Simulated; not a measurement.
# Fe(110): dipole of the cell against applied field, fitted and tested on a withheld row

System: Fe(110), 5 Fe in the cell. Cell as run: a = 2.485, b = 2.485, c = 26.118 Å, angles 90.0, 90.0, 70.5°, 5 atoms. From the study “How Fe(110) screens a field”.

Method: plane-wave DFT, r2SCAN, built-in PAW; screening of a field by a metal slab. The program's warnings: stability check not made and xc potential rough in thin density. The atoms are held at bulk positions with the tabulated experimental lattice constant.

The table, with one value held back:

| applied field (V/Å) | dipole of the cell (e·Å) |
| --- | --- |
| -0.2 | -0.0782 |
| -0.1 | -0.0391 |
| -0.05 | -0.0196 |
| 0 | 0.0000 |
| 0.05 | 0.0195 |
| 0.1 | 0.0391 |
| 0.2 | ? |
| 0.4 | 0.1562 |

Choose a law, fit it, and give the withheld dipole of the cell (applied field = 0.2 V/Å).

**Law.** In a weak field the induced dipole is proportional to the field, so the points should lie on a straight line whose intercept is the permanent dipole. In symbols, p = c0 + c1 F, with dipole of the cell in e·Å.

**Fit.** Least squares on 7 rows: the means are 0.0285714 for F and 0.0111286 for the value; the sums about the means are Sxx = 0.219286 and Sxy = 0.0856693. So c1 = Sxy/Sxx = 0.390674 and c0 = 0.0111286 − c1 × 0.0285714 = -3.3550e-5.

| applied field (V/Å) | computed | fit | computed − fit |
| --- | --- | --- | --- |
| -0.2 | -0.0782 | -0.07817 | -0.00003 |
| -0.1 | -0.0391 | -0.03910 | 0.00000 |
| -0.05 | -0.0196 | -0.01957 | -0.00003 |
| 0 | 0.0000 | -0.00003 | 0.00003 |
| 0.05 | 0.0195 | 0.01950 | 0.00000 |
| 0.1 | 0.0391 | 0.03903 | 0.00007 |
| 0.4 | 0.1562 | 0.15624 | -0.00004 |

The slope, 0.391 e Å²/V, is the response of the cell; times 14.40 eV Å it is a polarisability volume α of 5.63 Å³. Over the cell's area of 5.824 Å², 4πα/A = 12.1 Å, which in a slab model is d (1 − 1/ε).

**Prediction.** At applied field = 0.2 V/Å the law predicts 0.07810 e·Å. The computed value is 0.0782 e·Å, 0.00010 above the prediction (0.1 % of it). The row lies between fitted rows, so this is an interpolation. The miss is 2.8 times the rms residual of the fit, 0.00004.

Measured cost of this study's runs, whether or not they are used above (SCF, r2SCAN, spin-polarised, Fe, 5 atoms, k-mesh 22×22×1, cutoff 500 eV): 8 runs, 6 to 6.6 min each, on 4 threads of Arm Neoverse V1, shared host.

[Hosts, paths, dates, database ids (printed as entryN), source tags and the programs' standing remarks are cut or masked in the printed files.]

[Maps of the electrostatic potential energy from the program leave out the sawtooth potential of an applied field or a dipole correction, so their vacuum need not be flat; planar profiles and work functions include it.]
